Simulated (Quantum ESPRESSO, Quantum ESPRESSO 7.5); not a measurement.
## Ge(111), H on both faces, 5 bilayers against a metal electrode: a series in the charge of the slab

Wanted: a table for Ge(111), H on both faces, 5 bilayers against a metal electrode against the charge of the slab, and what can be fitted to it.

Calculated with Quantum ESPRESSO 7.5; plane-wave DFT, PBE, GBRV ultrasoft pseudopotentials.

## Step 1: The structure

The structure is cubic, space group Fd-3m (No. 227). The conventional cell has a = 5.760 Å, b = 5.760 Å, c = 5.760 Å, α = 90.00°, β = 90.00°, γ = 90.00°. Nearest to Ge lie 4 Ge at 2.49 Å.

Set-up: The slab is relaxed neutral, then held. ESM with bc3: vacuum below and a metal electrode about 6 Å above the top atoms. Fermi-Dirac smearing of 0.004 Ry and a dense mesh. Charges are set per cell from the starting area. The slabs take the lattice constants of the bulk relaxed by the same program.

Members 2, 3, 4.5, 6, 7 and 8 took the same steps and show in the table alone.

## Step 2: Relaxing cell and ions of the reference

The bulk crystal is relaxed in cell and atoms; the members are built on its lattice constants.

Input file ref.vc.in:

```
&control
  prefix = 'ref.vc'
  outdir = './out'
  pseudo_dir = './pseudo'
  nstep = 40
  forc_conv_thr = 0.0003
  calculation = 'vc-relax'
/
&system
  ibrav = 0
  nat = 6
  ntyp = 1
  ecutwfc = 50
  ecutrho = 250
  occupations = 'smearing'
  smearing = 'fd'
  degauss = 0.002
/
&electrons
  conv_thr = 1e-09
  mixing_beta = 0.4
  electron_maxstep = 120
/
&ions
/
&cell
  press_conv_thr = 0.3
/
ATOMIC_SPECIES
  Ge  72.6300  ge_pbe_v1.4.uspp.F.UPF
CELL_PARAMETERS angstrom
  4.07293505963451 0.00000000000000 0.00000000000000
  -2.03646752981726 3.52726522960778 0.00000000000000
  0.00000000000000 0.00000000000000 9.97661265159673
ATOMIC_POSITIONS crystal
  Ge  0.000000000000 0.000000000000 0.000000000000
  Ge  0.333333333333 0.666666666667 0.083333333333
  Ge  0.333333333333 0.666666666667 0.333333333333
  Ge  0.666666666667 0.333333333333 0.416666666667
  Ge  0.666666666667 0.333333333333 0.666666666667
  Ge  0.000000000000 0.000000000000 0.750000000000
K_POINTS automatic
  6 6 3 0 0 0
```

Command:

```sh
> OMP_NUM_THREADS=1 mpirun -n 4 pw.x -nk 4 -in ref.vc.in > ref.vc.out
```

Log:

```text
Program PWSCF v.7.5 starts
[citation notice left out]

     Parallel version (MPI & OpenMP), running on       4 processor cores
     Number of MPI processes:                 4
     Threads/MPI process:                     1

     MPI processes distributed on     1 nodes
[...]
Current dimensions of program PWSCF are:
     Max number of different atomic species (ntypx) = 10
     Max number of k-points (npk) =  40000
     Max angular momentum in pseudopotentials (lmaxx) =  4
     Found identity + (  0.3333 -0.3333  0.3333) symmetry
     This is a supercell, fractional translations are disabled
     Message from routine setup:
     using ibrav=0 with symmetry is DISCOURAGED, use correct ibrav instead

     K-points division:     npool     =       4
     Subspace diagonalization in iterative solution of the eigenvalue problem:
     a serial algorithm will be used

     G-vector sticks info
     --------------------
     sticks:   dense  smooth     PW     G-vecs:    dense   smooth      PW
     Sum        1027     823    241                64673    46279    7269

     Using Slab Decomposition

     bravais-lattice index     =            0
     lattice parameter (alat)  =       7.6967  a.u.
     unit-cell volume          =     967.2201 (a.u.)^3
     number of atoms/cell      =            6
     number of atomic types    =            1
     number of electrons       =        84.00
     number of Kohn-Sham states=           50
     kinetic-energy cutoff     =      50.0000  Ry
     charge density cutoff     =     250.0000  Ry
     scf convergence threshold =      1.0E-09
     mixing beta               =       0.4000
     number of iterations used =            8  plain     mixing
     energy convergence thresh.=      1.0E-04
     force convergence thresh. =      3.0E-04
     press convergence thresh. =      3.0E-01
     Exchange-correlation=  SLA  PW   PBX  PBC
                           (   1   4   3   4   0   0   0)
     nstep                     =           40

     celldm(1)=   7.696732  celldm(2)=   0.000000  celldm(3)=   0.000000
     celldm(4)=   0.000000  celldm(5)=   0.000000  celldm(6)=   0.000000

     crystal axes: (cart. coord. in units of alat)
               a(1) = (   1.000000   0.000000   0.000000 )
               a(2) = (  -0.500000   0.866025   0.000000 )
               a(3) = (   0.000000   0.000000   2.449490 )

     reciprocal axes: (cart. coord. in units 2 pi/alat)
               b(1) = (  1.000000  0.577350 -0.000000 )
               b(2) = (  0.000000  1.154701  0.000000 )
               b(3) = (  0.000000 -0.000000  0.408248 )

     PseudoPot. # 1 for Ge read from file:
     ./pseudo/ge_pbe_v1.4.uspp.F.UPF
     Pseudo is Ultrasoft + core correction, Zval = 14.0
     Generated by new atomic code, or converted to UPF format
     Using radial grid of  873 points,  6 beta functions with:
                l(1) =   0
                l(2) =   0
                l(3) =   1
                l(4) =   1
                l(5) =   2
                l(6) =   2
     Q(r) pseudized with  8 coefficients,  rinner =    1.400   1.400   1.400
                                                       1.400   1.400

     atomic species   valence    mass     pseudopotential
     Ge               14.00    72.63000     Ge( 1.00)

      6 Sym. Ops. (no inversion) found

   Cartesian axes

     site n.     atom                  positions (alat units)
         1        Ge     tau(   1) = (   0.0000000   0.0000000   0.0000000  )
         2        Ge     tau(   2) = (  -0.0000000   0.5773503   0.2041241  )
         3        Ge     tau(   3) = (  -0.0000000   0.5773503   0.8164966  )
         4        Ge     tau(   4) = (   0.5000000   0.2886751   1.0206207  )
         5        Ge     tau(   5) = (   0.5000000   0.2886751   1.6329932  )
         6        Ge     tau(   6) = (   0.0000000   0.0000000   1.8371173  )

     number of k points=    17  Fermi-Dirac smearing, width (Ry)=  0.0020
                       cart. coord. in units 2pi/alat
        k(    1) = (   0.0000000   0.0000000   0.0000000), wk =   0.0185185
        k(    2) = (   0.0000000   0.0000000   0.1360828), wk =   0.0370370
        k(    3) = (   0.0000000   0.1924501   0.0000000), wk =   0.1111111
        k(    4) = (   0.0000000   0.1924501   0.1360828), wk =   0.1111111
        k(    5) = (   0.0000000   0.3849002   0.0000000), wk =   0.1111111
        k(    6) = (   0.0000000   0.3849002   0.1360828), wk =   0.1111111
        k(    7) = (   0.0000000  -0.5773503   0.0000000), wk =   0.0555556
        k(    8) = (   0.0000000  -0.5773503   0.1360828), wk =   0.1111111
        k(    9) = (   0.1666667   0.2886751   0.0000000), wk =   0.1111111
        k(   10) = (   0.1666667   0.2886751   0.1360828), wk =   0.2222222
[...]
k(   17) = (  -0.1666667  -0.4811252   0.1360828), wk =   0.2222222

     Dense  grid:    64673 G-vectors     FFT dimensions: (  40,  40,  96)

     Smooth grid:    46279 G-vectors     FFT dimensions: (  36,  36,  90)

     Estimated max dynamical RAM per process >     126.14 MB

     Estimated total dynamical RAM >     457.20 MB

     Initial potential from superposition of free atoms

     starting charge      83.9948, renormalised to      84.0000
     Starting wfcs are   54 randomized atomic wfcs

     total cpu time spent up to now is        1.7 secs

     per-process dynamical memory:    71.3 Mb

     Self-consistent Calculation

     iteration #  1     ecut=    50.00 Ry     beta= 0.40
     Davidson diagonalization with overlap
     ethr =  1.00E-02,  avg # of iterations =  2.9

     Threshold (ethr) on eigenvalues was too large:
     Diagonalizing with lowered threshold

     Davidson diagonalization with overlap
     ethr =  1.06E-04,  avg # of iterations =  4.8

     total cpu time spent up to now is        3.6 secs

     total energy              =   -1281.90375685 Ry
     estimated scf accuracy    <       0.09526481 Ry

     iteration #  2     ecut=    50.00 Ry     beta= 0.40
[...]
total energy              =   -1281.90023279 Ry
     estimated scf accuracy    <       0.02975192 Ry

     iteration #  3     ecut=    50.00 Ry     beta= 0.40
[...]
total energy              =   -1281.90141216 Ry
     estimated scf accuracy    <       0.00026034 Ry

     iteration #  4     ecut=    50.00 Ry     beta= 0.40
[...]
total energy              =   -1281.90148374 Ry
     estimated scf accuracy    <       0.00002197 Ry

[...]
NEW-OLD atomic charge density approx. for the potential
     New effective cutoffs (rho, wfc):  250.50   50.13

     total cpu time spent up to now is       27.8 secs

     per-process dynamical memory:    77.3 Mb

[...]
!    total energy              =   -1281.90153126 Ry
[...]
Total force =     0.001392     Total SCF correction =     0.000006
[...]
number of bfgs steps    =   3
[...]
new trust radius        =       0.0066390640 bohr
[...]
!    total energy              =   -1281.90154950 Ry
[...]
Total force =     0.000677     Total SCF correction =     0.000006
[...]
number of bfgs steps    =   4
[...]
new trust radius        =       0.0094268382 bohr
[...]
!    total energy              =   -1281.90155833 Ry
[...]
Total force =     0.000565     Total SCF correction =     0.000010
[...]
number of bfgs steps    =   5
[...]
new trust radius        =       0.0013434213 bohr
[...]
!    total energy              =   -1281.90155905 Ry
[...]
Total force =     0.000183     Total SCF correction =     0.000020
[...]
number of bfgs steps    =   6
[...]
new trust radius        =       0.0005880317 bohr
[...]
Self-consistent Calculation

     iteration #  1     ecut=    50.00 Ry     beta= 0.40
     Davidson diagonalization with overlap
     ethr =  1.00E-06,  avg # of iterations =  2.0

     Threshold (ethr) on eigenvalues was too large:
     Diagonalizing with lowered threshold

     Davidson diagonalization with overlap
     ethr =  7.99E-11,  avg # of iterations =  4.0

     total cpu time spent up to now is       65.1 secs

     total energy              =   -1281.90155939 Ry
     estimated scf accuracy    <          6.4E-09 Ry

[...]
iteration #  5     ecut=    50.00 Ry     beta= 0.40
[...]
End of self-consistent calculation

          k = 0.0000 0.0000 0.0000 (  5761 PWs)   bands (ev):

   -16.9642 -16.9642 -16.9641 -16.9641 -16.9501 -16.9448 -16.9448 -16.9359
   -16.9359 -16.9152 -16.9152 -16.8827 -16.8827 -16.8827 -16.8827 -16.7604
   -16.7604 -16.7603 -16.7603 -16.7467 -16.7467 -16.7313 -16.7313 -16.7305
   -16.7223 -16.7223 -16.7001 -16.7001 -16.7001 -16.7001  -4.5910  -3.3807
    -3.3807   1.8690   1.8690   6.6601   6.6601   6.6601   6.6601   7.3399
     7.7628   7.7628   7.8340   7.9699   7.9699  10.3049  10.3049  10.3312
    11.4865  11.4865

          k =-0.0000 0.0000 0.1366 (  5766 PWs)   bands (ev):

   -16.9660 -16.9660 -16.9592 -16.9592 -16.9509 -16.9509 -16.9480 -16.9425
   -16.9314 -16.9068 -16.9068 -16.8929 -16.8929 -16.8781 -16.8781 -16.7633
   -16.7633 -16.7527 -16.7527 -16.7518 -16.7410 -16.7410 -16.7393 -16.7330
   -16.7139 -16.7139 -16.7053 -16.7053 -16.6980 -16.6980  -4.4468  -4.0255
    -2.7329   0.6414   3.6397   5.6385   6.4581   6.4581   7.0400   7.0400
     7.5055   7.5055   7.7710   8.3219   8.5548  10.6517  10.6517  10.9723
    11.2319  11.2319

          k =-0.0000 0.1921 0.0000 (  5783 PWs)   bands (ev):

   -16.9764 -16.9751 -16.9718 -16.9652 -16.9603 -16.9526 -16.9436 -16.9299
   -16.9181 -16.9044 -16.8974 -16.8821 -16.8772 -16.8630 -16.8565 -16.8007
   -16.7821 -16.7648 -16.7601 -16.7559 -16.7553 -16.7410 -16.7398 -16.7303
   -16.7141 -16.7068 -16.7001 -16.6924 -16.6900 -16.6882  -4.3071  -3.1100
    -3.0955   1.7109   1.7285   4.7461   4.8235   5.2840   5.8923   6.6095
     7.0840   7.2349   9.0370   9.3972   9.4304  10.4169  11.0828  11.2272
    11.6082  11.8923

          k =-0.0000 0.1921 0.1366 (  5805 PWs)   bands (ev):

   -16.9812 -16.9720 -16.9666 -16.9597 -16.9595 -16.9587 -16.9455 -16.9416
   -16.9105 -16.8994 -16.8934 -16.8899 -16.8700 -16.8663 -16.8598 -16.7929
   -16.7820 -16.7793 -16.7637 -16.7555 -16.7480 -16.7466 -16.7322 -16.7247
   -16.7118 -16.7090 -16.7029 -16.6985 -16.6899 -16.6842  -4.1665  -3.7407
    -2.4522   0.6075   3.1998   4.1831   4.5980   5.9690   6.1217   6.1651
     6.7361   7.3612   8.8190   9.2729   9.4477  10.4100  10.8770  11.1034
    11.6109  12.2152

          k =-0.0000 0.3842 0.0000 (  5795 PWs)   bands (ev):

   -16.9862 -16.9799 -16.9747 -16.9738 -16.9722 -16.9624 -16.9343 -16.9234
   -16.9049 -16.8875 -16.8718 -16.8678 -16.8555 -16.8518 -16.8497 -16.8095
   -16.7909 -16.7851 -16.7845 -16.7829 -16.7647 -16.7528 -16.7428 -16.7356
   -16.7029 -16.6938 -16.6892 -16.6862 -16.6842 -16.6801  -3.4985  -2.4523
    -2.2477   0.6801   0.7840   2.3025   4.1022   4.7144   5.1489   6.0189
     6.1103   6.2625   8.7577   9.2765   9.4868   9.8065  10.8975  12.2993
    12.3055  12.7536

          k =-0.0000 0.3842 0.1366 (  5766 PWs)   bands (ev):

   -16.9922 -16.9761 -16.9714 -16.9685 -16.9683 -16.9648 -16.9415 -16.9347
   -16.8977 -16.8845 -16.8831 -16.8653 -16.8398 -16.8383 -16.8342 -16.8255
   -16.8227 -16.8050 -16.7689 -16.7672 -16.7607 -16.7599 -16.7435 -16.7224
   -16.6995 -16.6982 -16.6954 -16.6951 -16.6841 -16.6724  -3.3942  -2.9011
    -1.7683   0.1050   1.6421   1.8257   3.6167   5.3163   5.3632   5.5922
     6.6767   6.7195   8.0543   8.5087   9.1902   9.7388  11.5080  11.5143
    13.3567  13.8856

[...]
the Fermi energy is     7.7648 ev

!    total energy              =   -1281.90155939 Ry
     estimated scf accuracy    <          3.2E-12 Ry
     smearing contrib. (-TS)   =      -0.00011237 Ry
     internal energy E=F+TS    =   -1281.90144702 Ry

     The total energy is F=E-TS. E is the sum of the following terms:
     one-electron contribution =    -852.28236690 Ry
     hartree contribution      =     502.21009145 Ry
     xc contribution           =    -349.74173687 Ry
     ewald contribution        =    -582.08743470 Ry

     convergence has been achieved in   5 iterations

     Forces acting on atoms (cartesian axes, Ry/au):

     atom    1 type  1   force =    -0.00000000    0.00000000    0.00002238
     atom    2 type  1   force =     0.00000000   -0.00000000   -0.00002286
     atom    3 type  1   force =    -0.00000000    0.00000000    0.00002636
     atom    4 type  1   force =     0.00000000   -0.00000000   -0.00002187
     atom    5 type  1   force =    -0.00000000    0.00000000    0.00002357
     atom    6 type  1   force =     0.00000000   -0.00000000   -0.00002758

     Total force =     0.000059     Total SCF correction =     0.000006

     Computing stress (Cartesian axis) and pressure

          total   stress  (Ry/bohr**3)                   (kbar)     P=        0.11
   0.00000088   0.00000000  -0.00000000            0.13        0.00       -0.00
   0.00000000   0.00000088   0.00000000            0.00        0.13        0.00
  -0.00000000   0.00000000   0.00000047           -0.00        0.00        0.07

     Energy error            =      3.5E-07 Ry
     Gradient error          =      2.8E-05 Ry/Bohr
     Cell gradient error     =      1.3E-01 kbar

     bfgs converged in   8 scf cycles and   7 bfgs steps
     (criteria: energy <  1.0E-04 Ry, force <  3.0E-04 Ry/Bohr, cell <  3.0E-01 kbar)

     End of BFGS Geometry Optimization

     Final enthalpy           =   -1281.9015593937 Ry

     File ./out/ref.vc.bfgs deleted, as requested
Begin final coordinates
     new unit-cell volume =    966.76402 a.u.^3 (   143.25965 Ang^3 )
     density =      5.05118 g/cm^3

CELL_PARAMETERS (angstrom)
   4.079981146   0.000000000   0.000000000
  -2.039990573   3.533367319  -0.000000000
  -0.000000000  -0.000000000   9.937495228

ATOMIC_POSITIONS (crystal)
Ge              -0.0000000000       -0.0000000000        0.0004652852
Ge               0.3333333333        0.6666666667        0.0828677068
Ge               0.3333333333        0.6666666667        0.3337974792
Ge               0.6666666667        0.333
```

The job ended after 85 s (4 MPI ranks of AMD EPYC 9R45, shared host; peak memory 0.58 GiB; 5.6 min of CPU time).

Relaxation path:

| step | energy less that of the first step (eV) | largest force (eV/Å) | volume (Å³) |
| --- | --- | --- | --- |
| 1 | 0.0000 | 0.0261 | 143.33 |
| 2 | -0.0002 | 0.0217 | 143.30 |
| 3 | -0.0004 | 0.0197 | 143.27 |
| 4 | -0.0006 | 0.0148 | 143.23 |
| 5 | -0.0008 | 0.0072 | 143.21 |
| 6 | -0.0010 | 0.0060 | 143.20 |
| 7 | -0.0010 | 0.0021 | 143.22 |
| 8 | -0.0010 | 0.0007 | 143.26 |
| 9 | -0.0009 | 0.0007 | 143.26 |

| cell as run | before | after | change |
| --- | --- | --- | --- |
| a (Å) | 4.073 | 4.080 | +0.2 % |
| b (Å) | 4.073 | 4.080 | +0.2 % |
| c (Å) | 9.977 | 9.937 | -0.4 % |
| volume (Å³/atom) | 23.89 | 23.88 | -0.0 % |

Final coordinates:

```xyz
6
Lattice="4.0800 0.0000 0.0000 -2.0400 3.5334 0.0000 0.0000 0.0000 9.9375" Properties=species:S:1:pos:R:3 pbc="T T T"
Ge    0.0000    0.0000    0.0046
Ge    0.0000    2.3556    0.8235
Ge    0.0000    2.3556    3.3171
Ge    2.0400    1.1778    4.1360
Ge    2.0400    1.1778    6.6296
Ge    0.0000    0.0000    7.4485
```

 The last row is no step: it is a fresh SCF in the final cell with a new plane-wave basis, +0 meV from the row before.

Read from the output:

| Property | Result |
| --- | --- |
| free energy | -17441.1591 eV |
| energy at zero smearing | -17441.1584 eV |
| Fermi energy | 7.765 eV |

(Continued in part 2 of 4.)

[Logs are printed without paths, hosts, clocks, repeated set-up lines and the standing remarks that a program may print on its own settings, such as how far it seeks lower states.]

[Hosts, paths, dates, database ids (printed as entryN), source tags and the programs' standing remarks are cut or masked in the printed files.]

[Maps of the electrostatic potential energy from the unnamed code leave out the sawtooth potential of an applied field or a dipole correction, so their vacuum need not be flat; planar profiles and work functions include it.]
